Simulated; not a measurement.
# λ, α²F and ρ(T) of Au-Ag-Ag-Au stack of (111) layers, part 3 of 4

The plan: relax Au-Ag-Ag-Au stack of (111) layers, check its phonons, and, if the lattice is stable, compute its Eliashberg function and ρ(T).

DFT PBEsol, scalar-relativistic, plane waves, PAW; PAW set soft_1.

So far. Step 4 (Lattice stability: q 2×2×1, k 6×6×1): Among the solved wavevectors the lowest mode, translations apart, is 15.4 cm⁻¹, so these are real on this k mesh. Step 5 (Coupling and resistivity: q 2×2×1, k 6×6×1, scattering …): The run stops because a mode is imaginary on the scattering mesh, where no scattering rate is defined; denser k meshes, other smearings and, between solved wavevectors, finer q meshes show whether the instability is real.

### Step 6. Electron–phonon run: q 3×3×1, k 9×9×1, scattering 18×18×1

The next rung changes the q mesh, which sets the reach of the force constants and couplings; the k mesh of the density and its response; the scattering mesh, which samples the Fermi surface.

input.yaml

```yaml
crystal:
  lattice:
    - [2.8016228175, -2.7965e-06, 0.0]
    - [-1.4008089869, 2.42627793, 0.0]
    - [0.0, 0.0, 37.9681770654]
  atoms:
    - { symbol: Au, position: [0.0, 0.0, 0.1431393384] }
    - { symbol: Ag, position: [0.3333333333, 0.6666666667, 0.2071352857] }
    - { symbol: Ag, position: [0.6666666667, 0.3333333333, 0.2691606916] }
    - { symbol: Au, position: [0.0, 0.0, 0.3331566389] }
  periodic: [true, true, false]
kpoints:
  mp_grid: { grid: [9, 9, 1] }
hamiltonian:
  xc: pbesol
  pseudopotentials: { kind: paw, paw: { folder: soft_1 }, xc_functional: pbe }
scf:
  occupations: { method: methfessel_paxton, width: 0.2 }
output:
  eigenvalues: true
phonons:
  method: dfpt
  qmesh: [3, 3, 1]
  temperatures: { t_max: 1000, t_step: 50 }
  qpath:
    path:
      - [0.0, 0.0, 0.0]
      - [0.5, 0.0, 0.0]
      - [0.33333333, 0.33333333, 0.0]
      - [0.0, 0.0, 0.0]
    npoints: 10
  electrical_resistivity:
    mesh: [18, 18, 1]
    temperatures: [20.0, 50.0, 77.0, 100.0, 150.0, 200.0, 300.0, 400.0, 600.0, 800.0]
  superconductivity: { mesh: [18, 18, 1] }
```

The run is started by

```console
> dft run input.yaml --threads 4 --pin off --max-ram 12288MiB --backend cpu --events-out ev --progress --plain --runs-dir out
```

Numbers of over 12 decimals in the logs are rounded to 6 here.

What it wrote:

```text
[...]
Crystal: 4 atoms, lattice volume = 258.089 Å³
Basis set: ecut = 420 eV, 5119 PW (Γ), exchange–correlation on 40×40×512 points (8 copies of the dense FFT grid, shifted against one another)
Bands: 46, of which v1, the nominal top of the filled ones, is band 38 counted from 1 (37 counted from 0)
Symmetry: 12 space group operations
k-points: 12 of 81 (irreducible under 6 space group operations, time reversal used)
[...]
SCF iter   1: F=—  HF=-41063.016142 eV  |F-HF|=—  |Δ(HF+E_count)|=         —  Δρ=4.04e-2  dr2=4.74e0  ethr=3.10e-3  ⟨swp⟩=16.2  Hψ=4034  notcnv=0  defer=6
[...]
SCF iter  13: F=-41061.720827 eV  HF=-41061.720827 eV  |F-HF|=6.69e-10  |Δ(HF+E_count)|=   1.38e-9  S|Δr|=    0.00e0  Δρ=4.37e-8  dr2=2.35e-12  ethr=1.00e-12  ⟨swp⟩=26.2  Hψ=4764  notcnv=0
SCF 1 converged in 13 iterations: F = -41061.720827 eV  dr2 = 2.35e-12
[...]
WARN: eigensolver did not converge in 3 slots of this pass, the one above among them; of largest residual over every band (k=8): 1 band(s) unlocked (lowest unlocked band 45, counted from 0; max residual 3.75e-4 eV among the unlocked bands, 3.75e-4 eV over every band); of lowest unlocked band (k=7): band 45
[...]
k-points: 12 of 81
SCF iter   1: F=—  HF=-41063.016142 eV  |F-HF|=—  |Δ(HF+E_count)|=         —  Δρ=4.04e-2  dr2=4.74e0  ethr=3.10e-3  ⟨swp⟩=16.2  Hψ=4034  notcnv=0  defer=6
[...]
SCF iter  13: F=-41061.720827 eV  HF=-41061.720827 eV  |F-HF|=7.93e-10  |Δ(HF+E_count)|=   1.39e-9  S|Δr|=    0.00e0  Δρ=4.43e-8  dr2=2.46e-12  ethr=1.00e-12  ⟨swp⟩=4.2  Hψ=1552  notcnv=0
SCF 2 converged in 13 iterations: F = -41061.720827 eV  dr2 = 2.46e-12
[...]
SCF converged after 13 iterations
[...]
Free energy (F): -41061.720827 eV
[...]
Internal energy: -41061.718118 eV  (E = F + TS)
E sigma→0 (E₀):  -41061.720150 eV
Entropy (-TS):   -0.002709 eV (-0.677 meV/atom)
Fermi energy:    -5.257036 eV
[...]
--- Band table (eV; the first three rows and the last of 12) ---
  k-point 0: bands = [... 34 lower, -8.4019, -7.3846, -7.3846, -7.3324, -7.3324, -6.4089, -5.2344, -0.6081 (-0.6101°), ... 4 higher]
  k-point 1: bands = [... 34 lower, -8.0488, -7.9237, -7.7799, -7.4301, -7.3683, -5.6642, -4.2733, -0.3773 (-0.3787°), ... 4 higher]
  k-point 2: bands = [... 34 lower, -8.1890, -8.1308, -7.5433, -7.4522, -7.0696, -4.5589, -2.4798, 0.3464 (0.3458°), ... 4 higher]
  k-point 11: bands = [... 34 lower, -7.7282, -7.5592, -1.9407, -1.3005, -0.9170, -0.9170, 0.2687, 0.2687, ... 4 higher]
  ° read free of the cell's end (the report's vacuum.weakly_bound_levels)
[...]
ASR residual: 5.145e-5 → 0.000e0 eV/Å²; symmetrization residual: 1.428e-6 eV/Å²
[...]
ASR residual per site (eV/Å²): 4.14e-5 5.11e-5 5.15e-5 4.16e-5
[...]
--- Phonons (arbitrary-q DFPT): 3 irreducible q on the 3×3×1 mesh ---
[...]
interpolated dispersion: 31 rows × 12 modes
[...]
zero-point energy: 0.078732 eV/cell   skipped modes (ω ≤ 0): 3   left out of the sums: 3.43e-4 of the cell's modes: C_V's classical limit lies that fraction below 3 k_B per atom; for a crystal, a wire or a layer, F and S can be off by more, and a phonons.interpolated_qmesh denser along its periods is the remedy for the sampling
--- Electrical resistivity: potentials and phonons of a 3×3×1 supercell ---
  scattering by harmonic phonons alone, with no dipole-dipole term; scattering by other electrons, impurities, surfaces and spin disorder is left out, and so is spin–orbit coupling
  the resistivity is that of a variational response, whose dependence on the energy is improved iteratively
  tensors lie in the sheet's plane, the Hall coefficient along its normal; that, the resistivity and the plasma energy are of the whole cell, vacuum included; the cell is 37.968 Å high
  at the Fermi level of each mesh (of a tensor half of its trace):
           mesh   spin    states/(eV spin)  plasma energy (eV)         λ      λ_tr    ħω_log (meV)
        18×18×1                     0.5771              4.6790    0.1815    0.1276           8.201
          9×9×1                     0.5292              4.5331    0.1621    0.1195           8.308
  resistivity on the deck's mesh, µΩ·cm:
     T (K)       trace/2  mesh converged            xx            yy            zz    lowest order   relaxation time
     20.00     4.7747e-2              no     4.7747e-2     4.7747e-2      0.0000e0       7.6460e-2         7.2101e-2
     50.00     6.0914e-1              no     6.0914e-1     6.0914e-1      0.0000e0       7.1519e-1         8.0943e-1
     77.00      1.2938e0              no      1.2938e0      1.2938e0      0.0000e0        1.4264e0          1.6991e0
    100.00      1.8736e0              no      1.8736e0      1.8736e0      0.0000e0        2.0270e0          2.4554e0
    150.00      3.0826e0              no      3.0826e0      3.0826e0      0.0000e0        3.2939e0          4.0341e0
    200.00      4.2518e0              no      4.2518e0      4.2518e0      0.0000e0        4.5383e0          5.5599e0
    300.00      6.5689e0              no      6.5689e0      6.5689e0      0.0000e0        7.0580e0          8.5752e0
    400.00      8.8899e0              no      8.8899e0      8.8899e0      0.0000e0        9.6253e0          1.1584e1
    600.00      1.3500e1              no      1.3500e1      1.3500e1      0.0000e0        1.4735e1          1.7550e1
    800.00      1.8017e1             yes      1.8017e1      1.8017e1      0.0000e0        1.9719e1          2.3395e1
  sheet resistance at 20 K: 0.1258 Ω
  mean free path at 20 K (of a tensor half of its trace): 7488 nm by what each carries, 5500 by the Fermi surface alone
  Hall coefficient in a weak field at 20 K (along the normal): -2.485e-10 m³/C (as a tensor it moves by 24.0 % between the two finest meshes); by each state's relaxation time: -1.519e-10 m³/C; by a constant relaxation time: -3.610e-10 m³/C
  sheet resistance at 50 K: 1.604 Ω
[...]
sheet resistance at 77 K: 3.408 Ω
[...]
sheet resistance at 100 K: 4.935 Ω
[...]
sheet resistance at 150 K: 8.119 Ω
[...]
sheet resistance at 200 K: 11.20 Ω
[...]
sheet resistance at 300 K: 17.30 Ω
[...]
sheet resistance at 400 K: 23.41 Ω
[...]
sheet resistance at 600 K: 35.56 Ω
[...]
sheet resistance at 800 K: 47.45 Ω
[...]
the resistivity times a path that all electrons share, by the Fermi surface of the deck's mesh alone (half of the trace): 2.626e-15 Ω·m²
  not converged in the mesh (λ; λ_tr; the resistivity at 20 K by 6.24 %; the resistivity at 50 K by 5.95 %; the resistivity at 77 K by 5.24 %; the resistivity at 100 K by 4.85 %; the resistivity at 150 K by 4.27 %; the resistivity at 200 K by 3.97 %; the resistivity at 300 K by 3.95 %; the resistivity at 400 K by 3.96 %; the resistivity at 600 K by 3.04 %): between neighbouring meshes, the two finest first, λ moves b [...]
  vibrations of 9 cells: unjudged by the run; compare a larger repeat
  the changes of the potential over all sites missed a rigid shift's by 0.35 % (the site terms' by 0.04 %)
--- Superconductivity: potentials and phonons of a 3×3×1 supercell ---
           mesh         λ    ħω_log (meV)  μ* declared at (meV)
        18×18×1    0.1815           8.201               10.751
          9×9×1    0.1621           8.308               10.817
  λ by the species' shares of the modes' patterns: Au 0.1217, Ag 0.0598
  with the Fermi level up to 24.4 meV (the hardest mode) off, states and modes as they are: density of states 0.5652 to 0.5811 /eV of one spin and cell, λ 0.1770 to 0.1837
  transition temperature on the deck's mesh (K), isotropic and anisotropic, restricted to the Fermi surface (FSR) and over the full bandwidth (FBW), and the last with the density of states resolved in a narrower window:
        μ*   McMillan   Allen–Dynes      iso. FSR      iso. FBW    aniso. FSR    aniso. FBW  narrow window
      0.08      0.000         0.000    none_found    none_found    none_found    none_found     none_found
      0.10      0.000         0.000    none_found    none_found    none_found    none_found     none_found
      0.12      0.000         0.000    none_found    none_found    none_found    none_found     none_found
      0.13      0.000         0.000    none_found    none_found    none_found    none_found     none_found
      0.14      0.000         0.000    none_found    none_found    none_found    none_found     none_found
      0.16      0.000         0.000    none_found    none_found    none_found    none_found     none_found
      0.20          -             -    none_found    none_found    none_found    none_found     none_found
  none_found: no transition down to 0.1 K
  isotope coefficients −∂ln Tc/∂ln M under μ* = 0.13, the force constants as they are, of the isotropic transitions restricted to the Fermi surface and over the full bandwidth: Au - and -, Ag - and -
  not converged in the mesh (λ): between neighbouring meshes, the two finest first, λ moves by 10.71 % and the anisotropic transition temperature over the full bandwidth at μ* = 0.13 by nothing (neither mesh has one); converged means that the two finest part by at most 2.00 % and 5.00 %
  vibrations of 9 cells: unjudged by the run; compare a larger repeat
[...]
```

It took 10 min on 4 threads of Arm Neoverse V2, shared host; peak memory 3.6 GiB.

This step gave:

| Item | Value |
| --- | --- |
| zero point energy | 0.07873 eV/cell |
| share of imaginary modes in the plain interpolation between solved wavevectors | 0 |
| highest frequency, solved or plainly interpolated | 196.6 cm⁻¹ |
| cell height | 37.97 Å |
| sheet resistance 300K | 17.3 Ω/square, mean in the plane |
| resistivity at 300 K | 6.569 μΩ cm, mean of the axes, of the whole cell with its vacuum |
| coupling constant λ | 0.1815 |
| density of states at the Fermi level | 0.5771 states/eV a spin and cell |
| log mean phonon energy ħω_log | 8.201 meV |
| transport coupling constant λ_tr | 0.1276, 0.1276, 0 (xx, yy, zz) |
| Drude plasma energy | 4.679, 4.679, 0 eV (xx, yy, zz), of the whole cell with its vacuum |
| second-moment phonon energy ħω₂ | 10.75 meV |

Some points of the scattering mesh along the symmetry lines, up to three branches each (those of largest λ), at most 39 rows; the frequencies are those of the scattering step, which can differ from the solved and plainly interpolated ones; single rows converge slowly. Mode couplings:

| q1 | q2 | q3 | branch | ħω (meV) | λ_q | half width (meV) |
| --- | --- | --- | --- | --- | --- | --- |
| 0.3333 | 0 | 0 | 1 | 6.3 | 0.0317 | 0.00229 |
| 0.3333 | 0 | 0 | 2 | 7.27 | 0.0528 | 0.00505 |
| 0.3333 | 0 | 0 | 8 | 15.09 | 0.0121 | 0.005 |
| 0.3889 | 0.2222 | 0 | 4 | 12.76 | 0.0228 | 0.00674 |
| 0.3889 | 0.2222 | 0 | 6 | 13.8 | 0.0338 | 0.0117 |
| 0.3889 | 0.2222 | 0 | 8 | 17.35 | 0.0154 | 0.0084 |
| 0.2778 | 0.2778 | 0 | 1 | 8.34 | 0.0244 | 0.00308 |
| 0.2778 | 0.2778 | 0 | 4 | 13.02 | 0.0184 | 0.00567 |
| 0.2778 | 0.2778 | 0 | 6 | 14.03 | 0.0221 | 0.0079 |
| 0.1111 | 0.1111 | 0 | 1 | 3.71 | 0.142 | 0.00356 |
| 0.1111 | 0.1111 | 0 | 4 | 6.54 | 0.0307 | 0.00238 |
| 0.1111 | 0.1111 | 0 | 6 | 9.73 | 0.0209 | 0.00359 |

The self-energy step met imaginary modes, so this run fell back to plain Fourier phonons and is not comparable with runs that kept it. Some states were left unconverged by the eigensolver. By its own test the run is not converged in the mesh. λ = 0.181 and 17.3 Ω per square at 300 K. By the run's own test λ moves by 11 % between its two finest scattering meshes.

### Step 7. Coupling and resistivity: scattering mesh 24×24×1

The next rung changes the scattering mesh, which samples the Fermi surface.

Changes to input.yaml since step 6:

```diff
@@ -32,4 +32,4 @@
   electrical_resistivity:
-    mesh: [18, 18, 1]
+    mesh: [24, 24, 1]
     temperatures: [20.0, 50.0, 77.0, 100.0, 150.0, 200.0, 300.0, 400.0, 600.0, 800.0]
-  superconductivity: { mesh: [18, 18, 1] }
+  superconductivity: { mesh: [24, 24, 1] }
```

What it wrote:

```text
[...]
Crystal: 4 atoms, lattice volume = 258.089 Å³
Basis set: ecut = 420 eV, 5119 PW (Γ), exchange–correlation on 40×40×512 points (8 copies of the dense FFT grid, shifted against one another)
Bands: 46, of which v1, the nominal top of the filled ones, is band 38 counted from 1 (37 counted from 0)
Symmetry: 12 space group operations
[...]
0.14      0.000         0.000    none_found    none_found    none_found    none_found     none_found
      0.16      0.000         0.000    none_found    none_found    none_found    none_found     none_found
      0.20          -             -    none_found    none_found    none_found    none_found     none_found
  none_found: no transition down to 0.1 K
[...]
vibrations of 9 cells: unjudged by the run; compare a larger repeat
[...]
[key lines of the parts left out:]
SCF converged after 13 iterations
Free energy (F): -41061.720827 eV
Fermi energy:    -5.257036 eV
```

Elapsed: 10 min, on 4 threads; peak memory 3.6 GiB.

This step gave:

```
sheet resistance 300K                : 17.57 Ω/square, mean in the plane
resistivity at 300 K                 : 6.669 μΩ cm, mean of the axes, of the whole cell with its vacuum
coupling constant λ                  : 0.1852
density of states at the Fermi level : 0.5893 states/eV a spin and cell
log mean phonon energy ħω_log        : 8.294 meV
transport coupling constant λ_tr     : 0.1335, 0.1335, 0 (xx, yy, zz)
Drude plasma energy                  : 4.771, 4.771, 0 eV (xx, yy, zz), of the whole cell with its vacuum
second-moment phonon energy ħω₂      : 10.80 meV
```

The self-energy step met imaginary modes, so this run fell back to plain Fourier phonons and is not comparable with runs that kept it. Some states were left unconverged by the eigensolver. By its own test the run is not converged in the mesh. λ = 0.185 and 17.6 Ω per square at 300 K, against 0.181 and 17.3 in the run with q 3×3×1, k 9×9×1, scattering 18×18×1 (+2.0 % and +1.6 %).

(Continued in part 4 of 4.)

[Logs are printed without paths, hosts, clocks, repeated set-up lines and the standing remarks that a program may print on its own settings, such as how far it seeks lower states.]

[Hosts, paths, dates, database ids (printed as entryN), source tags and the programs' standing remarks are cut or masked in the printed files.]
